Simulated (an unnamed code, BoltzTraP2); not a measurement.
# LiCuH2 (invented, CuAu-ordered zincblende type): band edges, effective masses and transport

Wanted: the gap, valleys, effective masses and constant-relaxation-time transport of LiCuH2 (invented, CuAu-ordered zincblende type).

Main program and level: unnamed code; DFT LDA, scalar-relativistic, plane waves, PAW.

### Step 1. The starting structure

The structure is tetragonal, space group P-4m2 (No. 115). Conventional cell: a = 3.013 Å, b = 3.013 Å, c = 4.261 Å, α = 90.00°, β = 90.00°, γ = 90.00°. Nearest to Li lie 4 H at 1.85 Å. Cu has 4 H at 1.85 Å nearest. H has 2 Li at 1.85 Å and 2 Cu at 1.85 Å nearest. Farther neighbours are not listed.

### Step 2. A first look on a coarse mesh

A coarse mesh with broad smearing shows cheaply whether there is a gap and how far the cell is from rest. The later settings follow from it.

input.yaml reads:

```yaml
crystal:
  lattice:
    - [3.0132, 0.0, 0.0]
    - [0.0, 3.0132, 0.0]
    - [0.0, 0.0, 4.26131]
  atoms:
    - { symbol: Li, position: [0.0, 0.0, 0.0] }
    - { symbol: Cu, position: [0.5, 0.5, 0.5] }
    - { symbol: H, position: [0.0, 0.5, 0.25] }
    - { symbol: H, position: [0.5, 0.0, 0.75] }
kpoints:
  mp_grid: { grid: [6, 6, 4] }
hamiltonian:
  xc: lda
scf:
  occupations: { method: gaussian, width: 0.1 }
output:
  forces: true
  stress: true
  eigenvalues: true
```

The run is started by

```sh
> dft run input.yaml --threads 2 --pin off --max-ram 5120MiB --backend cpu --events-out ev --progress --plain --runs-dir out
```

Numbers of over 12 decimals in the logs are rounded to 6 here.

The log of the run:

```text
Engine: dft, x86_64-unknown-linux-gnu
Pseudopotentials: kind: paw
Pseudopotential: Li, paw, valence charge 3, recommended cutoff 420 eV (normal), Li.paw
Pseudopotential: Cu, paw, valence charge 19, recommended cutoff 420 eV (normal), Cu.paw
Pseudopotential: H, paw, valence charge 1, recommended cutoff 420 eV (normal), H.paw
Functional definition: SPW92
  exchange = slater_x
  correlation = pw_c
Crystal: 4 atoms, lattice volume = 38.690 Å³
Basis set: ecut = 420 eV, 727 PW (Γ)
Bands: 16, of which v1, the nominal top of the filled ones, is band 12 counted from 1 (11 counted from 0)
Symmetry: 8 space group operations
Space group: P-4m2 (ITA 115), of the structure as read, at distance tolerance 3.4e-5 Å
k-points: 30 of 144 (time reversal used)
Non-local potential: Li, projectors of the file, l = 0: 3, l = 1: 2, l = 2: 1
Non-local potential: Cu, projectors of the file, l = 0: 3, l = 1: 2, l = 2: 3, l = 3: 1
Non-local potential: H, projectors of the file, l = 0: 2, l = 1: 1
PAW form: soft (Blöchl's): semilocal exchange-correlation on the pseudo side does not see the compensation charge
PAW frozen core: Cu, regenerated for the run's functional, and the local potential with it (the file was generated under x = pbe(κ = 0.804, μ = 0.219515), c = pbe(β = 0.066725))
PAW one-centre angular grid: Li, 110 points (default); XC on 64 Gauss nodes
PAW one-centre angular grid: Cu, 590 points (default); XC on 64 Gauss nodes
PAW one-centre angular grid: H, 110 points (default); XC on 64 Gauss nodes
Initial density: superposition of atomic densities (neutral atoms: chi_scale 0, normalization atom), corrected by the library's trained network
Initial wavefunctions: pseudopotential atomic-orbital guess
Functional: x = slater, c = lda
SCF iter   1: F=—  HF=-6788.952149 eV  |F-HF|=—  |Δ(HF+E_count)|=         —  Δρ=1.31e-2  dr2=3.93e-2  ethr=1.77e-3  ⟨swp⟩=4.1  Hψ=2048  notcnv=0
preconditioner: auto → none  [insulator: Δε(μ)=0.468 eV  Ē_g=8.771 eV  σ=0.100 eV  W_gap=1.00  n_scr=6 (ndim 8)  ℏωp=22.3 eV  f_vac=0.000  D(μ)=0.00/eV (n_scr^D=0)  ε∞_Penn≈7.5]
SCF iter   2: F=—  HF=-6788.934194 eV  |F-HF|=—  |Δ(HF+E_count)|=   1.80e-2  Δρ=4.77e-3  dr2=6.25e-3  ethr=1.64e-4  ⟨swp⟩=2.2  Hψ=1000  notcnv=0
SCF iter   3: F=—  HF=-6788.931824 eV  |F-HF|=—  |Δ(HF+E_count)|=   2.37e-3  Δρ=2.32e-3  dr2=9.77e-4  ethr=2.61e-5  ⟨swp⟩=2.0  Hψ=716  notcnv=0
SCF iter   4: F=—  HF=-6788.931526 eV  |F-HF|=—  |Δ(HF+E_count)|=   2.98e-4  Δρ=1.97e-4  dr2=7.90e-6  ethr=4.07e-6  ⟨swp⟩=2.0  Hψ=672  notcnv=0
SCF iter   5: F=—  HF=-6788.931534 eV  |F-HF|=—  |Δ(HF+E_count)|=   8.45e-6  Δρ=3.45e-5  dr2=2.93e-7  ethr=3.29e-8  ⟨swp⟩=1.7  Hψ=500  notcnv=0
SCF iter   6: F=-6788.931534 eV  HF=-6788.931534 eV  |F-HF|=2.85e-9  |Δ(HF+E_count)|=   7.45e-8  Δρ=2.95e-6  dr2=2.86e-9  ethr=4.17e-10  ⟨swp⟩=5.0  Hψ=2027  notcnv=0
SCF 1 converged in 6 iterations: F = -6788.931534 eV  dr2 = 2.86e-9
  greatest PAW one-centre occupation: 1.000 electrons in one spin orbital (limit 2), on the Li atom at site 0 (counted from 0), in its partial waves of l = 0
SCF converged after 6 iterations
Free energy (F): -6788.931534 eV
Harris-Foulkes:  -6788.931534 eV  (|F-HF|=2.85e-9)
Internal energy: -6788.931532 eV  (E = F + TS)
E sigma→0 (E₀):  -6788.931533 eV
Entropy (-TS):   -0.000003 eV (-0.001 meV/atom)
Fermi energy:    4.804211 eV
--- Per-component energies (eV) ---
  E_band       = -644.265503
  E_kinetic    = 346.211468
  E_local      = -5934.058566  (includes V_loc(G=0)·N_el)
  E_nonlocal   = 370.163947
  E_hartree    = 2599.071258
  E_xc         = -114.920454
  E_vxc        = -149.230023  (∫ρ·V_xc dr)
  E_paw        = -1618.453892  (= ΣΔE_a)
  E_vpaw       = -475.488379  (= ΣTr[D̂ρ^β])
  E_aug_tail   = -0.002023  (compensation charges beyond the density's cutoff)
  E_ewald      = -2437.392930
  E_core_change = 0.449660  (= ΣΔE_core)
  E_smearing   = -0.000003  (= −TS)
  E_closure    = 0.000000  (closes the sum)
  Σ components = -6788.931534   (vs F -6788.931534, Δ=0.00e0)
--- Forces (eV/Å), atoms counted from 1 ---
  atom   1  Li     0.00000000     0.00000000    -0.00000000
  atom   2  Cu     0.00000000     0.00000000    -0.00000000
  atom   3  H     -0.00000000    -0.00000000     0.86209567
  atom   4  H      0.00000000    -0.00000000    -0.86209567
  max |Σ_I F_I| component: 8.18e-16 eV/Å
--- Stress (GPa, compression-positive) ---
      -12.137664       0.000000      -0.000000
        0.000000     -12.137664      -0.000000
       -0.000000      -0.000000     -10.570741
  P = ⅓ Tr σ = -11.6154 GPa (-116.154 kbar)
--- Band table (eV; the first three rows and the last of 30) ---
  k-point 0: bands = [... 8 lower, 2.9830, 2.9830, 3.2739, 3.4042, 9.4058, 13.2723, 13.3495, 13.3496]
  k-point 1: bands = [... 8 lower, 2.9656, 2.9656, 2.9808, 3.2744, 10.5430, 13.9399, 13.9399, 14.0015]
  k-point 2: bands = [... 8 lower, 2.7370, 2.9484, 2.9484, 3.2748, 11.5266, 13.4318, 15.5166, 15.5166]
  k-point 29: bands = [... 8 lower, 3.0573, 3.4300, 4.4114, 4.4114, 8.8993, 8.9663, 8.9663, 9.2253]
```

It took 1.1 s on 2 threads of Intel Xeon Platinum 8259CL at 2.50GHz (Skylake/Cascade Lake), shared host; peak memory 0.37 GiB.

Reading the cycles: dr2 is the Hartree energy of the density residual (eV), the measure of convergence; HF is the Harris–Foulkes estimate of the energy, which meets the free energy F at convergence.

A gap read on the k-mesh alone can miss the band edges.

Numbers from this step:

```yaml
free_energy: -6788.9315 eV
pressure: -11.62 GPa
energy_per_atom: -1697.2329 eV
volume_per_atom: 9.673 Å³
vbm_k: 0.3333, 0.3333, 0.25
cbm_k: 0, -0.5, -0.5
gap_on_the_ground_state_mesh: 0.5329 eV
direct_gap_on_the_ground_state_mesh: 1.656 eV
```

Force by atom:

```csv
atom,x (eV/Å),y (eV/Å),z (eV/Å),size
Li1,0.000,0.000,0.000,0.000
Cu2,0.000,0.000,0.000,0.000
H3,0.000,0.000,0.862,0.862
H4,0.000,0.000,-0.862,0.862
```

The cell starts stretched (-11.6 GPa), and the mesh shows a gap of 0.53 eV.

### Step 3. Rough relaxation

The start is far from rest, so a rough relaxation on the coarse mesh comes first.

Edit input.yaml of step 2 so:

```diff
@@ -11,3 +11,3 @@
 kpoints:
-  mp_grid: { grid: [6, 6, 4] }
+  mp_grid: { grid: [6, 6, 6] }
 hamiltonian:
@@ -20 +20,6 @@
   eigenvalues: true
+relax:
+  adjacent_minimum: "off"
+  f_tol: 0.05
+  max_steps: 80
+  cell: { stress_tol: 0.5 }
```

The log of the run:

```text
[...]
Crystal: 4 atoms, lattice volume = 38.690 Å³
Basis set: ecut = 420 eV, 727 PW (Γ)
Bands: 16, of which v1, the nominal top of the filled ones, is band 12 counted from 1 (11 counted from 0)
Symmetry: 8 space group operations
[...]
k-points: 40 of 216 (time reversal used)
[...]
SCF iter   1: F=—  HF=-6788.952691 eV  |F-HF|=—  |Δ(HF+E_count)|=         —  Δρ=1.31e-2  dr2=3.94e-2  ethr=1.77e-3  ⟨swp⟩=4.0  Hψ=2722  notcnv=0
[...]
SCF iter   6: F=-6788.932019 eV  HF=-6788.932019 eV  |F-HF|=2.82e-9  |Δ(HF+E_count)|=   7.61e-8  Δρ=2.95e-6  dr2=2.87e-9  ethr=4.17e-10  ⟨swp⟩=5.0  Hψ=2720  notcnv=0
SCF 1 converged in 6 iterations: F = -6788.932019 eV  dr2 = 2.87e-9
[...]
relax step   1: F+E_penalty+E_count = -6788.93201948 eV  Δ(F+E_penalty+E_count) = +0.000e0 eV  max|allowed force component| = 8.624e-1 eV/Å  Δτ_max = 0.0000 Å  P = -11.615 GPa  Ω = 38.690 Å³  (6 SCF iters, dr2 threshold 1.00e-7 eV, accepted)
Crystal: 4 atoms, lattice volume = 33.849 Å³
Basis set: ecut = 420 eV, 673 PW (Γ)
[...]
iter 1 solved again at ethr=2.76e-3 eV; its pass at ethr=3.10e-3 eV (dr2=6.62e-1 eV) is discarded
[...]
SCF iter   6: F=-6789.328201 eV  HF=-6789.328201 eV  |F-HF|=1.03e-7  |Δ(HF+E_count)|=   3.54e-7  Δρ=2.23e-5  dr2=1.23e-7  ethr=1.67e-9  ⟨swp⟩=5.0  Hψ=2883  notcnv=0
SCF 2 converged in 6 iterations: F = -6789.328201 eV  dr2 = 1.23e-7
relax step   2: F+E_penalty+E_count = -6789.32820071 eV  Δ(F+E_penalty+E_count) = -3.962e-1 eV  max|allowed force component| = 2.461e-1 eV/Å  Δτ_max = 0.1035 Å  P = -5.151 GPa  Ω = 33.849 Å³  energy of the carried Pulay correction = +3.873e-3 eV  (6 SCF iters, dr2 threshold 4.00e-7 eV, accepted)
Crystal: 4 atoms, lattice volume = 30.617 Å³
Basis set: ecut = 420 eV, 601 PW (Γ)
[...]
SCF iter   6: F=-6789.366423 eV  HF=-6789.366423 eV  |F-HF|=2.00e-11  |Δ(HF+E_count)|=   9.31e-7  Δρ=4.05e-6  dr2=2.26e-9  ethr=1.67e-9  ⟨swp⟩=5.1  Hψ=2923  notcnv=0
SCF 3 converged in 6 iterations: F = -6789.366423 eV  dr2 = 2.26e-9
relax step   3: F+E_penalty+E_count = -6789.36642314 eV  Δ(F+E_penalty+E_count) = -3.822e-2 eV  max|allowed force component| = 2.426e-1 eV/Å  Δτ_max = 0.0376 Å  P = +2.889 GPa  Ω = 30.617 Å³  energy of the carried Pulay correction = +6.762e-3 eV  (6 SCF iters, dr2 threshold 4.00e-7 eV, accepted)
[...]
relax step   4: F+E_penalty+E_count = -6789.37900065 eV  Δ(F+E_penalty+E_count) = -1.258e-2 eV  max|allowed force component| = 8.469e-3 eV/Å  Δτ_max = 0.0260 Å  P = -0.154 GPa  Ω = 31.489 Å³  energy of the carried Pulay correction = +5.957e-3 eV  (6 SCF iters, dr2 threshold 4.00e-7 eV, accepted)
[...]
SCF iter   6: F=-6789.375161 eV  HF=-6789.375161 eV  |F-HF|=0.00e0  |Δ(HF+E_count)|=  2.73e-12  Δρ=3.75e-8  dr2=1.57e-13  ethr=1.00e-12  ⟨swp⟩=1.8  Hψ=1485  notcnv=0
SCF 5 converged in 6 iterations: F = -6789.375161 eV  dr2 = 1.57e-13
relax step   5: F+E_penalty+E_count = -6789.37516069 eV  Δ(F+E_penalty+E_count) = +3.840e-3 eV  max|allowed force component| = 7.988e-3 eV/Å  Δτ_max = 0.0000 Å  P = -0.243 GPa  Ω = 31.489 Å³  stress off target by 3.43e-1 GPa  SCF on the basis re-selected at this cell (its energy is not comparable with the rows above)  (6 SCF iters)
basis re-selected at this cell: Δ(F+E_penalty+E_count) = +3.840e-3 eV, ΔP = -0.089 GPa vs the last step (what re-selecting the basis moved, of the pressure what is left beyond the Pulay correction that the steps carried, after the strain that the cell walked since its last selection, with what the two solves' SCF thresholds leave and, on support functions, any second-order correction that the steps lacked; it is no measure of the basis error at this ecutwfc). The dense FFT grid was sized anew with the basis: this SCF ran on 20×20×30 points, the steps before it on 24×24×30, so part of this shift can come from that change (see relax.cell in the input reference). [rest of the remark cut]
SCF converged after 6 iterations
Free energy (F): -6789.375161 eV
[...]
Internal energy: -6789.374898 eV  (E = F + TS)
E sigma→0 (E₀):  -6789.375029 eV
Entropy (-TS):   -0.000263 eV (-0.066 meV/atom)
Fermi energy:    7.073371 eV
[...]
--- Forces (eV/Å), atoms counted from 1 ---
  atom   1  Li     0.00000000    -0.00000000     0.00000000
  atom   2  Cu     0.00000000    -0.00000000     0.00000000
  atom   3  H     -0.00000000     0.00000000    -0.00798830
  atom   4  H     -0.00000000     0.00000000     0.00798830
  max |Σ_I F_I| component: 3.74e-16 eV/Å
--- Stress (GPa, compression-positive) ---
       -0.342943       0.000000       0.000000
        0.000000      -0.342943       0.000000
        0.000000       0.000000      -0.043872
  P = ⅓ Tr σ = -0.2433 GPa (-2.433 kbar)
--- Band table (eV; the first three rows and the last of 40) ---
  k-point 0: bands = [... 8 lower, 4.6548, 4.6548, 5.0094, 5.0530, 11.9614, 16.9945, 16.9990, 16.9990]
  k-point 1: bands = [... 8 lower, 4.6460, 4.6460, 4.7652, 5.0532, 12.7144, 17.1785, 17.2890, 17.2890]
  k-point 2: bands = [... 8 lower, 4.4052, 4.6285, 4.6285, 5.0536, 14.3502, 17.0116, 18.1410, 18.1410]
  k-point 39: bands = [... 8 lower, 4.7552, 5.2576, 6.5119, 6.5119, 11.5445, 11.5445, 11.8920, 12.4279]
--- Relaxed structure (4 steps of the walk, 4 accepted, 1 SCFs on fresh bases) ---
  F+E_penalty+E_count = -6789.37516069 eV   max|allowed force component| = 7.988e-3 eV/Å   (the final SCF, on the basis selected at the relaxed cell)
  cell:  # Å, volume = 31.4886 Å³
    - [2.769618, 0, -1.7214660927008935e-17]
    - [0, 2.769618, 0]
    - [-2.4345216631777662e-17, 0, 4.105007]
  atoms:
    - { symbol: Li, position: [0, 0, 8.141737991260001e-19] }
    - { symbol: Cu, position: [0.5, 0.5, 0.5] }
    - { symbol: H, position: [-1.0606590699881124e-18, 0.5, 0.277022] }
    - { symbol: H, position: [0.5, 0, 0.722978] }
```

Run time: 7.4 s. Hardware: 2 threads; peak memory 0.39 GiB.

The steps of the relaxation:

```csv
step,energy less that of the first step (eV),largest force component (eV/Å),pressure (GPa),volume (Å³)
1,0.0000,0.8624,-11.62,38.69
2,-0.3962,0.2461,-5.15,33.85
3,-0.4344,0.2426,2.89,30.62
4,-0.4470,0.0085,-0.15,31.49
5*,-0.4431,0.0080,-0.24,31.49
```

Relaxation steps marked * repeat the geometry before them on a plane-wave basis chosen anew for their cell, so energy and pressure can jump there.

Forces are held to the 8 operations that the run works with; a distortion that breaks them can't arise in this run.

```csv
"conventional cell, symmetrised",before,after,change
a (Å),3.013,2.770,-8.1 %
b (Å),3.013,2.770,-8.1 %
c (Å),4.261,4.105,-3.7 %
volume (Å³/atom),9.67,7.87,-18.6 %
```

The atoms that moved most (Å, as changes of fractional coordinates times the final cell):

```csv
atom,dx,dy,dz,length
H3,0.000,0.000,0.111,0.111
H4,0.000,0.000,-0.111,0.111
```

Final coordinates:

```xyz
4
Lattice="2.7696 0.0000 0.0000 0.0000 2.7696 0.0000 0.0000 0.0000 4.1050" Properties=species:S:1:pos:R:3 pbc="T T T"
Li    0.0000    0.0000    0.0000
Cu    1.3848    1.3848    2.0525
H     0.0000    1.3848    1.1372
H     1.3848    0.0000    2.9678
```

Numbers from this step:

```yaml
free_energy: -6789.3752 eV
energy_at_zero_smearing: -6789.3750 eV
pressure: -0.2433 GPa
energy_per_atom: -1697.3438 eV
volume_per_atom: 7.872 Å³
vbm_k: 0.3333, 0.3333, 0.1667
gap_on_the_ground_state_mesh: 0.2907 eV
direct_gap_on_the_ground_state_mesh: 1.740 eV
```

The relaxation ends with a largest force component of 0.0080 eV/Å and a pressure of -0.24 GPa.

### Step 4. Relaxing the structure

Band edges move by tens of meV for each per cent of volume, so cell and ions are relaxed before anything is read from the bands.

input.yaml reads:

```yaml
crystal:
  lattice:
    - [2.7696178722, 0.0, 0.0]
    - [0.0, 2.7696178722, 0.0]
    - [0.0, 0.0, 4.1050070114]
  atoms:
    - { symbol: Li, position: [0.0, 0.0, 0.0] }
    - { symbol: Cu, position: [0.5, 0.5, 0.5] }
    - { symbol: H, position: [0.0, 0.5, 0.277021559] }
    - { symbol: H, position: [0.5, 0.0, 0.722978441] }
kpoints:
  mp_grid: { grid: [12, 12, 10] }
hamiltonian:
  xc: lda
scf:
  occupations: { method: gaussian, width: 0.01 }
output:
  forces: true
  stress: true
  eigenvalues: true
relax:
  adjacent_minimum: "off"
  f_tol: 0.005
  max_steps: 80
  cell: { stress_tol: 0.05 }
```

The log of the run:

```text
[...]
Crystal: 4 atoms, lattice volume = 31.489 Å³
Basis set: ecut = 420 eV, 649 PW (Γ)
Bands: 16, of which v1, the nominal top of the filled ones, is band 12 counted from 1 (11 counted from 0)
Symmetry: 8 space group operations
[...]
k-points: 168 of 1440 (time reversal used)
[...]
--- Relaxed structure (3 steps of the walk, 3 accepted, 1 SCFs on fresh bases) ---
[...]
cell:  # Å, volume = 31.3059 Å³
    - [2.761014, 0.0, 0]
    - [0.0, 2.761014, 0.0]
    - [0, 0.0, 4.106658]
  atoms:
    - { symbol: Li, position: [0, 0.0, 0.0] }
    - { symbol: Cu, position: [0.5, 0.5, 0.5] }
    - { symbol: H, position: [0, 0.5, 0.275741] }
    - { symbol: H, position: [0.5, 0.0, 0.724259] }
[key lines of the parts left out:]
SCF converged after 8 iterations
Free energy (F): -6789.376512 eV
Fermi energy:    7.191087 eV
P = ⅓ Tr σ = 0.0197 GPa (0.197 kbar)
```

Wall time 21 s (2 threads); peak memory 0.48 GiB; 40 s of CPU time.

Relaxation path:

```csv
step,energy less that of the first step (eV),largest force component (eV/Å),pressure (GPa),volume (Å³)
1,0.0000,0.0133,-0.28,31.49
2,-0.0003,0.0083,-0.13,31.40
3,-0.0004,0.0014,0.02,31.31
4*,-0.0003,0.0014,0.02,31.31
```

Relaxation steps marked * repeat the geometry before them on a plane-wave basis chosen anew for their cell, so energy and pressure can jump there.

Forces are held to the 8 operations that the run works with; a distortion that breaks them can't arise in this run.

```csv
"conventional cell, symmetrised",before,after,change
a (Å),2.770,2.761,-0.3 %
b (Å),2.770,2.761,-0.3 %
c (Å),4.105,4.107,+0.0 %
volume (Å³/atom),7.87,7.83,-0.6 %
```

Final coordinates:

```cif
data_structure
_symmetry_space_group_name_H-M 'P 1'
_symmetry_Int_Tables_number 1
_cell_length_a 2.7610
_cell_length_b 2.7610
_cell_length_c 4.1067
_cell_angle_alpha 90.000
_cell_angle_beta 90.000
_cell_angle_gamma 90.000
_cell_volume 31.31
loop_
_atom_site_label
_atom_site_type_symbol
_atom_site_fract_x
_atom_site_fract_y
_atom_site_fract_z
_atom_site_occupancy
Li1 Li 0.00000 0.00000 0.00000 1
Cu2 Cu 0.50000 0.50000 0.50000 1
H3 H 0.00000 0.50000 0.27574 1
H4 H 0.50000 0.00000 0.72426 1
```

This step gave:

| Quantity | Value |
| --- | --- |
| free energy | -6789.3765 eV |
| pressure | 0.01975 GPa |
| energy per atom | -1697.3441 eV |
| volume per atom | 7.826 Å³ |
| VBM k | 0.25, 0.25, 0 |
| gap on the ground-state mesh | 0.1661 eV |
| direct gap on the ground-state mesh | 1.756 eV |

### Step 5. Tight relaxation

The runs that follow take small differences, which need a base closer to rest than an ordinary relaxation gives.

input.yaml, the sections that differ from step 4:

```yaml
crystal:
  lattice:
    - [2.7610139673, 0.0, 0.0]
    - [0.0, 2.7610139673, 0.0]
    - [0.0, 0.0, 4.1066581195]
  atoms:
    - { symbol: Li, position: [0.0, 0.0, 0.0] }
    - { symbol: Cu, position: [0.5, 0.5, 0.5] }
    - { symbol: H, position: [0.0, 0.5, 0.2757411594] }
    - { symbol: H, position: [0.5, 0.0, 0.7242588406] }
relax:
  adjacent_minimum: "off"
  f_tol: 0.001
  max_steps: 60
  cell: { stress_tol: 0.01 }
# kpoints, hamiltonian, scf, output: as in step 4
```

The log of the run:

```text
[...]
Crystal: 4 atoms, lattice volume = 31.306 Å³
Basis set: ecut = 420 eV, 633 PW (Γ)
Bands: 16, of which v1, the nominal top of the filled ones, is band 12 counted from 1 (11 counted from 0)
Symmetry: 8 space group operations
[...]
k-points: 168 of 1440 (time reversal used)
[...]
--- Relaxed structure (3 steps of the walk, 3 accepted, 1 SCFs on fresh bases) ---
[...]
cell:  # Å, volume = 31.3124 Å³
    - [2.760456, 0, 0]
    - [0, 2.760456, 0]
    - [-1.391057551271632e-19, 0, 4.109179]
  atoms:
    - { symbol: Li, position: [0, 0, 0] }
    - { symbol: Cu, position: [0.5, 0.5, 0.500000] }
    - { symbol: H, position: [0, 0.5, 0.275687] }
    - { symbol: H, position: [0.5, 0, 0.724313] }
[key lines of the parts left out:]
SCF converged after 9 iterations
Free energy (F): -6789.376519 eV
Fermi energy:    7.189043 eV
P = ⅓ Tr σ = -0.0006 GPa (-0.006 kbar)
```

Wall time 17 s (2 threads); peak memory 0.47 GiB; 33 s of CPU time.

Little changed from the start: no atom moved by 0.005 Å and no cell edge by 0.1 %.

Numbers from this step:

```yaml
pressure: -5.95e-4 GPa
volume_per_atom: 7.828 Å³
gap_on_the_ground_state_mesh: 0.1690 eV
direct_gap_on_the_ground_state_mesh: 1.757 eV
```

For the gap on the ground-state mesh, step 4 gave 0.166 eV; this run, with other force threshold, gives 0.169 eV.

(Part 1 of 3 ends here.)

[Launcher and loader lines and one remark on files are left out of these logs.]

[Logs are printed without paths, hosts, clocks, repeated set-up lines and the standing remarks that a program may print on its own settings, such as how far it seeks lower states.]

[Hosts, paths, dates, database ids (printed as entryN), source tags and the programs' standing remarks are cut or masked in the printed files.]
